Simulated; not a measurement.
# OCH3 on Ti(0001), fcc start, 2x2 cell: work function, bands and core levels, part 2 of 3

Wanted: core-level shifts and unfolded surface bands for OCH3 on Ti(0001), fcc start, 2x2 cell.

DFT, PBE, plane-wave PAW, default files, scalar-relativistic.

So far, work function, upper face (eV): step 2 (the clean face) 4.41; step 3 (relaxation) 2.94.

## 4. Bands by layer (continued)

A(k,E), middle over k along the path and E. Zero: Fermi level.

Values in eV⁻¹, 12 rows by 16 columns, each cell a mean:
```
0.77 0.97 1.46 1.66 2.01 3.87 4.82 4.58 3.11 2.20 2.42 2.05 1.74 1.71 1.24 0.79
2.06 2.01 1.51 1.35 1.74 1.55 1.02 1.22 1.70 1.44 1.01 0.73 0.68 1.03 1.77 2.05
2.18 2.18 2.47 2.03 1.19 0.45 0.26 0.30 0.71 1.50 1.63 1.49 1.50 1.56 1.75 2.10
2.98 2.35 1.29 1.07 0.49 0.14 0.12 0.12 0.18 0.73 1.11 1.25 1.13 1.44 2.53 3.05
0.23 0.72 1.04 0.63 0.75 0.61 0.25 0.39 0.73 0.77 0.91 1.61 2.15 1.91 0.85 0.23
0.07 0.08 0.53 0.64 0.39 0.64 0.72 0.70 0.57 0.39 0.78 0.64 0.25 0.16 0.09 0.07
0.03 0.04 0.09 0.52 0.50 0.21 0.43 0.32 0.33 0.52 0.47 0.07 0.06 0.05 0.04 0.03
0.02 0.03 0.04 0.20 0.53 0.50 0.51 0.52 0.44 0.54 0.06 0.04 0.04 0.04 0.03 0.02
0.04 0.05 0.06 0.08 0.33 0.65 0.29 0.43 0.65 0.14 0.07 0.06 0.06 0.06 0.05 0.04
0.01 0.01 0.01 0.01 0.03 0.18 0.59 0.43 0.06 0.02 0.01 0.01 0.01 0.01 0.01 0.01
0.01 0.01 0.01 0.01 0.01 0.02 0.03 0.03 0.02 0.01 0.01 0.01 0.01 0.01 0.01 0.01
0.01 0.01 0.01 0.01 0.01 0.01 0.01 0.01 0.01 0.01 0.01 0.01 0.01 0.01 0.01 0.01
```
Columns: k along the path (Å⁻¹) from 0 to 3.37; rows upwards: E (eV) from -7.7 to 0.981.

A(k,E), bottom over k along the path and E. Zero: Fermi level.

Ten even steps from '_' (0.00 eV⁻¹) to '@' (4.87 eV⁻¹), each cell a mean:
```
______::::::..::::==##@@@@@@%%++--::::::----::::------..____
----==--::::------==++********++==------::::::::::::==++==--
##**++--::....::======------======--------::::..::::--==**##
..::--====--====----::........::----::..____________....::..
------==++++==::..______________..::----::..........::------
==--::::::::..______________________..::::::::::::::::--==++
::----......__..____________________..............::------::
____..::..__..__..________________........::--------::..____
________....______..__________..__..____..::::::::..________
__________....____..__......____..____......________________
______________..____..______....____..__..__________________
________________..______....______..__..____________________
________________....____________..__________________________
____________________..______....____________________________
______________________......____..__________________________
__________________..________________________________________
____________________..........______________________________
____________________________________________________________
____________________________________________________________
____________________________________________________________
____________________________________________________________
____________________________________________________________
```
Columns: k along the path (Å⁻¹) from 0 to 3.37; rows upwards: E (eV) from -7.7 to 0.981.

Peaks of A(k,E) at the labelled points: for each region the eleven nearest the zero at most, each over 6 % of that point's highest, less those above the energy where the solved bands run out; weight and spread sum the levels within three half widths or 0.3 eV, so near peaks share levels. Peaks of the spectral function, the first 40 of 92 rows:

```tsv
point	weight on	E (eV)	A (1/eV)	weight near the peak	rms spread of levels (eV)
K	total	-4.96	1.407	0.52	0.044
K	total	-1.56	4.518	2.971	0.124
K	total	-1.24	9.635	3.991	0.072
K	total	-0.74	5.469	2.119	0.085
K	total	-0.06	8.965	3.497	0.084
K	total	0.24	5.296	4.241	0.151
K	total	0.7	1.327	0.525	0.176
K	total	1	1.224	0.615	0.186
K	top	-4.96	1.274	0.477	0.044
K	top	-1.28	0.1	0.028	0.044
K	top	-0.84	0.214	0.081	0.091
K	top	-0.1	0.455	0.152	0.07
K	top	0.38	0.188	0.057	0.066
K	top	0.72	0.171	0.091	0.171
K	top	1	0.17	0.108	0.192
K	middle	-1.58	3.373	1.42	0.13
K	middle	-1.24	5.689	2.236	0.066
K	middle	-0.84	2.867	1.046	0.104
K	middle	-0.06	4.597	1.497	0.058
K	middle	0.26	1.206	0.338	0.083
K	middle	0.7	0.755	0.377	0.177
K	middle	1	0.817	0.444	0.185
K	bottom	-1.32	3.339	1.635	0.103
K	bottom	-1.22	3.452	1.548	0.078
K	bottom	-0.72	2.728	0.871	0.053
K	bottom	0.08	4.603	2.606	0.129
K	bottom	0.24	3.881	2.601	0.129
Γ	total	-5.7	3.205	0.986	0
Γ	total	-4.94	1.683	1.344	0.121
Γ	total	-4.68	3.281	1.344	0.121
Γ	total	-3.46	3.082	0.931	0
Γ	total	-2.76	3.097	0.944	0.028
Γ	total	-0.3	3.556	1.776	0.118
Γ	total	-0.08	3.996	1.885	0.142
Γ	total	0.44	8.079	5.205	0.133
Γ	total	0.7	15.84	7.157	0.121
Γ	top	-4.94	1.094	0.37	0.074
Γ	top	-3.46	0.206	0.061	0
Γ	top	-2.76	0.142	0.043	0.055
Γ	top	-0.3	1.109	0.452	0.106
```

The DOS has structure finer than the step of the table below, so its rows give means over 1 eV, whole bins alone (the curve runs from -24.0 to 0.775 eV). Peaks (eV: height): total -8.3: 14.8, -4.9: 13.6, -1.7: 21.6, -0.7: 34.8; Ti 3d -0.7: 30.2; Ti 4s -4.4: 3.10, -3.6: 4.09, -2.8: 6.58, -2.3: 5.64; O 2p -13.7: 0.902, -8.3: 5.03, -4.9: 6.37; Ti 4p* -0.7: 1.97, 0.2: 2.47.

* holds the states left over by the projection beside any projected weight of its own. The DOS by E, zero at the Fermi level; means over each step; 7 of 9 lines; values in states/eV/cell:

```tsv
E (eV)	total	Ti 3d	Ti 4s	O 2p	Ti 4p*	C 2p	H 1s
-23	2.9e-4	0	9.2e-6	0	3.4e-6	2.3e-5	9.2e-6
-22	2.00	0.0560	0.0643	0.0361	0.0239	0.164	0.0640
-21	0	0	0	0	0	0	0
-20	0	0	0	0	0	0	0
-19	0	0	0	0	0	0	0
-18	0	0	0	0	0	0	0
-17	0	0	0	0	0	0	0
-16	0	0	0	0	0	0	0
-15	0	0	0	0	0	0	0
-14	1.96	0.0274	0.0145	0.249	0.00584	0.0657	0.571
-13	0.0431	6.0e-4	3.2e-4	0.00549	1.3e-4	0.00145	0.0126
-12	0	0	0	0	0	0	0
-11	0	0	0	0	0	0	0
-10	0	0	0	0	0	0	0
-9	1.10	0.0486	0.0445	0.546	0.0202	0.306	0.117
-8	4.90	0.139	0.0999	1.73	0.0886	1.96	0.860
-7	0	0	0	0	0	0	0
-6	0.243	0.00174	0.235	0.00155	0.00295	8.5e-4	6.8e-4
-5	5.26	0.382	1.40	2.02	0.0810	0.637	0.730
-4	2.95	0.280	2.52	0.0519	0.0849	0.00591	0.00771
-3	5.97	2.08	3.66	0.0426	0.170	0.00509	0.00348
-2	17.4	13.0	3.80	0.0768	0.493	0.0129	0.00657
-1	23.9	21.2	1.52	0.0383	1.14	0.00678	0.00923
0	27.2	23.6	1.69	0.0331	1.86	0.0130	0.0443
```

Sums over each group's atoms; a table of it gives point samples, which can step over narrow peaks. Table of DOS of the group by E, zero at the Fermi level; 7 of 13 lines; values in states/eV:

```tsv
E (eV)	other layers: Ti 3d	layer 3: Ti 3d	layer 1: Ti 3d	layer 2: Ti 3d	adsorbate: O 2p	other layers: Ti 4s	layer 3: Ti 4s
-22	0	1.1e-5	0.147	5.7e-4	0.0953	0	3.4e-5
-20	0	0	0	0	0	0	0
-18	0	0	0	0	0	0	0
-16	0	0	0	0	0	0	0
-14	0	0	0.0142	6.7e-5	0.129	0	1.0e-5
-12	0	0	0	0	0	0	0
-10	0	0	0	0	0	0	0
-8	0	0	0.0440	3.7e-4	0.576	0	6.4e-6
-6	0	8.3e-6	4.6e-5	1.2e-5	5.3e-5	0.00197	0.00555
-4	0.0354	0.0398	0.0495	0.0354	0.0424	0.576	0.358
-2	2.68	3.97	2.87	4.57	0.107	1.31	0.872
0	9.54	5.32	6.62	4.43	0.0438	0.927	0.273
```

This run's widths, added to any smearing of the DOS itself: Gaussian 0.3 eV, Lorentzian 0.2 eV. Intensity against binding energy, zero at the Fermi level; values in % of the maximum within 13 eV:

```tsv
binding energy (eV)	21.2 eV	100 eV	250 eV	1486.7 eV	5950 eV
-1	1.96	2.12	2.09	2.29	1.67
0	41.5	45.1	44.8	46.5	28.7
1	83.4	90.6	90.3	88.2	46.4
2	54.5	58.2	59.8	82.2	90.7
3	11.2	12.3	13.4	43.3	82.7
4	4.68	5.27	4.78	21.9	46.8
5	66.2	67.8	34.2	30.3	36.2
6	2.24	2.24	1.36	2.54	4.47
7	1.92	1.67	0.923	0.934	1.06
8	41.6	31.1	14.2	7.78	3.62
9	8.36	7.54	3.68	2.46	1.50
10	1.01	0.928	0.510	0.473	0.396
11	0.435	0.476	0.304	0.375	0.327
12	-	0.451	0.337	0.532	0.427
13	-	1.51	1.29	2.41	1.74
14	-	16.1	14.0	27.1	19.1
15	-	0.536	0.457	0.851	0.632
16	-	0.227	0.194	0.359	0.285
17	-	0.159	0.143	0.276	0.227
18	-	0.145	0.141	0.296	0.244
19	-	0.169	0.181	0.418	0.341
20	-	0.283	0.329	0.823	0.663
21	-	0.969	1.20	3.14	2.50
22	-	43.8	55.2	147	117
23	-	1.18	1.47	3.86	3.08
24	-	0.281	0.340	0.873	0.700
```

Maxima picked by a test of local sharpness, so broad peaks and shoulders can be missing; peaks within 0.45 eV of a curve's cut are left out. Valence peaks, by row:

```tsv
photon energy (eV)	binding energy (eV)	height (% of the maximum within 13 eV)	main shell	its share (%)
21.2	8.35	100	C 2p	43.66
21.2	4.95	69.06	O 2p	58.7
21.2	1.7	64.04	Ti 3d	97.25
21.2	0.8	92.3	Ti 3d	98.6
100	22.05	46.12	O 2s	83.47
100	13.75	31.18	C 2s	50.1
100	8.35	80.28	O 2p	72.47
100	4.95	70.8	O 2p	81.67
100	1.7	68.89	Ti 3d	96.46
100	0.8	100	Ti 3d	98.11
250	22.05	58.08	O 2s	90.08
250	13.75	27.11	C 2s	54.46
250	8.35	37.4	O 2p	73.52
250	4.95	35.69	O 2p	76.58
250	1.7	69.61	Ti 3d	95.69
250	0.8	100	Ti 3d	97.41
1487	22.05	154.4	O 2s	93.75
1487	13.75	52.37	C 2s	54.46
1487	8.4	21.64	O 2p	58.42
1487	4.95	30.96	Ti 4s	45.25
1487	4.4	23.32	Ti 4s	84.8
1487	3.45	33.03	Ti 4s	84.98
1487	1.85	83.93	Ti 3d	61.17
1487	0.75	100	Ti 3d	78.56
5950	22.05	122.7	O 2s	93.71
5950	13.75	36.81	C 2s	50.84
5950	8.4	10.73	Ti 4s	50.88
5950	5	36.49	Ti 4s	90.62
5950	4.35	48.94	Ti 4s	98.01
5950	3.5	69.07	Ti 4s	98.07
5950	2.8	96.38	Ti 4s	96.82
5950	2.3	100	Ti 4s	93.46
5950	0.7	56.87	Ti 4s	71.71
```

From the Fermi level. Table of planar mean, electrostatic potential by z:

z (Å), planar mean, electrostatic potential (eV) and a bar from the least value:
```
      0.0        3.7 #############################
      0.5        4.0 #############################
      1.0        4.3 ##############################
      1.5        4.5 ##############################
      2.0        4.5 ##############################
      2.5        4.5 ##############################
      3.0        4.5 ##############################
      3.5        4.5 ##############################
      4.0        4.5 ##############################
      4.5        4.4 ##############################
      5.0        4.3 ##############################
      5.5        3.8 #############################
      6.0        2.6 ###########################
      6.5       -0.8 #####################
      7.0       -8.9 #######
      7.5      -12.9 
      8.0       -8.4 ########
      8.5       -0.9 #####################
      9.0       -2.8 #################
      9.5      -10.7 ####
     10.0      -12.2 #
     10.5       -5.4 #############
     11.0       -0.1 ######################
     11.5       -4.2 ###############
     12.0      -11.6 ##
     12.5      -11.4 ###
     13.0       -4.0 ###############
     13.5       -2.1 ###################
     14.0       -9.5 ######
     14.5      -12.7 
     15.0       -8.0 ########
     15.5       -2.0 ###################
     16.0        0.7 #######################
     16.5        2.0 ##########################
     17.0       -0.1 ######################
     17.5       -1.0 ####################
     18.0        2.2 ##########################
     18.5        2.8 ###########################
     19.0        2.9 ###########################
     19.5        2.9 ###########################
     20.0        2.9 ###########################
     20.5        2.9 ###########################
     21.0        2.9 ###########################
     21.5        2.9 ###########################
     22.0        2.9 ###########################
     22.5        2.9 ###########################
     23.0        2.9 ###########################
     23.5        2.9 ###########################
     24.0        3.1 ############################
     24.5        3.4 ############################
```

The intensity has structure finer than the step of the table below, so its rows give means over 1 eV, whole bins alone (the curve runs from -24.0 to 1.38 eV). Peaks (eV: height): C K -8.3: 98.6, -4.9: 29.2; C K, E along x -8.2: 125, -4.9: 43.8; C K, E along y -8.2: 125, -4.9: 43.8; C K, E along z -22.0: 23.9, -13.7: 9.80, -8.5: 73.0; O K -13.7: 13.0, -8.3: 97.8, -4.9: 98.2.

Shapes are the site's partial DOS without matrix elements, which overweights lines from ligand s bands. Intensity against emission energy less the core level's binding energy, zero at the Fermi level; means over each step; 7 of 9 lines; values in % of the unpolarised maximum:

```tsv
emission energy less the core level's binding energy (eV)	C K	C K, E along x	C K, E along y	C K, E along z	O K	O K, E along x	O K, E along y
-23	0.142	0.00529	0.00529	0.415	0.0729	0.0139	0.0139
-22	3.82	0.00610	0.00610	11.5	0.973	0.0157	0.0157
-21	0.0930	0.00701	0.00701	0.265	0.0601	0.0180	0.0180
-20	0.0223	0.00820	0.00820	0.0505	0.0318	0.0208	0.0208
-19	0.0154	0.00973	0.00973	0.0266	0.0334	0.0243	0.0243
-18	0.0147	0.0117	0.0117	0.0206	0.0405	0.0289	0.0289
-17	0.0167	0.0145	0.0145	0.0212	0.0540	0.0349	0.0349
-16	0.0219	0.0183	0.0183	0.0292	0.0839	0.0430	0.0430
-15	0.0412	0.0238	0.0238	0.0758	0.216	0.0546	0.0546
-14	1.46	0.0325	0.0325	4.30	6.17	0.0719	0.0719
-13	0.251	0.0470	0.0470	0.659	1.26	0.0997	0.0997
-12	0.0739	0.0747	0.0747	0.0724	0.237	0.150	0.150
-11	0.126	0.139	0.139	0.101	0.332	0.259	0.259
-10	0.337	0.363	0.363	0.286	0.836	0.615	0.615
-9	12.4	9.46	9.45	18.2	20.9	9.40	9.39
-8	43.1	55.1	55.1	19.0	44.2	43.3	43.3
-7	0.655	0.839	0.839	0.288	1.57	1.72	1.72
-6	0.564	0.789	0.789	0.115	2.76	3.90	3.90
-5	14.9	22.3	22.3	0.140	53.7	80.3	80.3
-4	0.709	0.960	0.960	0.205	4.72	6.84	6.84
-3	0.225	0.149	0.149	0.376	1.83	2.54	2.54
-2	0.349	0.0865	0.0865	0.875	2.32	3.27	3.27
-1	0.208	0.130	0.130	0.363	1.29	1.54	1.54
0	0.141	0.0976	0.0976	0.201	0.595	0.751	0.750
```

The spectra weight each projected shell by its atomic cross section (Dirac–Hartree–Slater) and angular factor, for unpolarised light with the analyser at 60° from the beam. Broadening, on top of any smearing of the DOS itself: a Gaussian of 0.3 eV and a Lorentzian of 0.2 eV plus 0 times the binding energy (full widths), Fermi edge at 300 K. Each atom is damped by exp[−depth/(λ cos θ)], θ = 60° from the normal, λ from the universal curve. Curves are cut 10 eV under the photon energy, above any shell that the free atom's threshold puts out of reach, or at the lower edge of the window: 11.2 eV at 21.2 eV, 24.1 eV at 100 eV, 24.1 eV at 250 eV, 24.1 eV at 1486.7 eV and 24.1 eV at 5950 eV. A star in tables and legends marks shells that hold the states left over by the projection (3.0 % of the filled ones), a stand-in for orbitals that the files don't project on. Dipole terms alone, which is rough above 3 keV; no background, satellites or final-state effects.

How the area divides among the shells (%):

```tsv
shell	21.2 eV	100 eV	250 eV	1486.7 eV	5950 eV
H 1s	5.6	0.9	0.3	0.1	0.0
C 2s	0.0	3.6	3.9	5.2	3.5
C 2p	13.0	4.6	1.8	0.4	0.1
O 2s	0.0	8.1	12.6	24.0	19.3
O 2p	19.4	25.1	13.6	4.3	0.9
Ti 4s	0.7	0.9	3.0	28.8	69.2
Ti 3d	61.3	56.7	64.4	35.7	6.0
```

Cross sections used, in Mb an electron:

```tsv
shell	21.2 eV	100 eV	250 eV	1486.7 eV	5950 eV
H 1s	1.9	0.019	0.0011	3.0e-6	2.7e-8
C 2s	0.58	0.18	0.028	3.1e-4	5.1e-6
C 2p	2.7	0.079	0.0047	9.8e-6	4.0e-8
O 2s	-	0.26	0.059	9.4e-4	1.8e-5
O 2p	2.7	0.29	0.023	6.3e-5	3.1e-7
Ti 4s	0.081	0.022	0.0059	2.3e-4	1.0e-5
Ti 3d	2.5	0.44	0.039	9.2e-5	3.0e-7
```

Regions along c: top from 15.1 to 21.5 Å, middle from 10.1 to 14.9 Å, bottom from 3.5 to 9.9 Å. The top region begins above the slab's first layer, so it holds the added atoms alone, and the space between regions isn't listed.

States with weight above 0.08 nearest the zero at K of the zone, within the window kept, -5.7 to 1.1 eV (levels that the program groups as degenerate share a row):

```tsv
E (eV)	weight, total	weight, top	weight, middle	weight, bottom
-0.78	0.10	0.00	0.02	0.07
-0.72	0.91	0.00	0.16	0.66
-0.59	0.27	0.01	0.22	0.03
-0.11	0.49	0.12	0.32	0.01
-0.06	0.98	0.00	0.48	0.50
-0.05	0.96	0.02	0.64	0.23
0.09	1.00	0.00	0.01	0.98
0.27	0.96	0.00	0.11	0.85
0.37	0.20	0.04	0.13	0.01
0.71	0.21	0.04	0.15	0.00
```

States with weight above 0.08 nearest the zero at Γ of the zone, within the window kept, -5.7 to 1.1 eV (levels that the program groups as degenerate share a row):

```tsv
E (eV)	weight, total	weight, top	weight, middle	weight, bottom
-0.31	0.86	0.32	0.33	0.18
-0.07	0.92	0.13	0.09	0.69
0.40	0.92	0.07	0.44	0.39
0.45	0.91	0.01	0.27	0.57
0.66	0.69	0.01	0.48	0.17
0.66	0.69	0.01	0.48	0.17
0.69	0.74	0.01	0.60	0.10
0.69	0.74	0.01	0.61	0.10
0.73	0.39	0.03	0.22	0.12
0.75	0.71	0.00	0.12	0.53
```

The largest force component on a free atom is 0.029 eV/Å, so the atoms are at rest for these settings too. At the Fermi level the DOS is 30.71 states/eV a cell, and on the broadened curves Ti 3d holds 86 % of the total there.

Run time: 3.8 min on 8 threads of Arm Neoverse N1, shared host (SCF, states at listed k-points, fields at the nuclei and DOS, PBE, Ti16H3CO, 21 atoms, k-mesh 6×6×1, cutoff 420 eV).

(Continued in part 3 of 3.)

[Logs are printed without paths, hosts, clocks, repeated set-up lines and the standing remarks that a program may print on its own settings, such as how far it seeks lower states.]

[Hosts, paths, dates, database ids (printed as entryN), source tags and the programs' standing remarks are cut or masked in the printed files.]

[Maps of the electrostatic potential energy from the program leave out the sawtooth potential of an applied field or a dipole correction, so their vacuum need not be flat; work functions include it.]
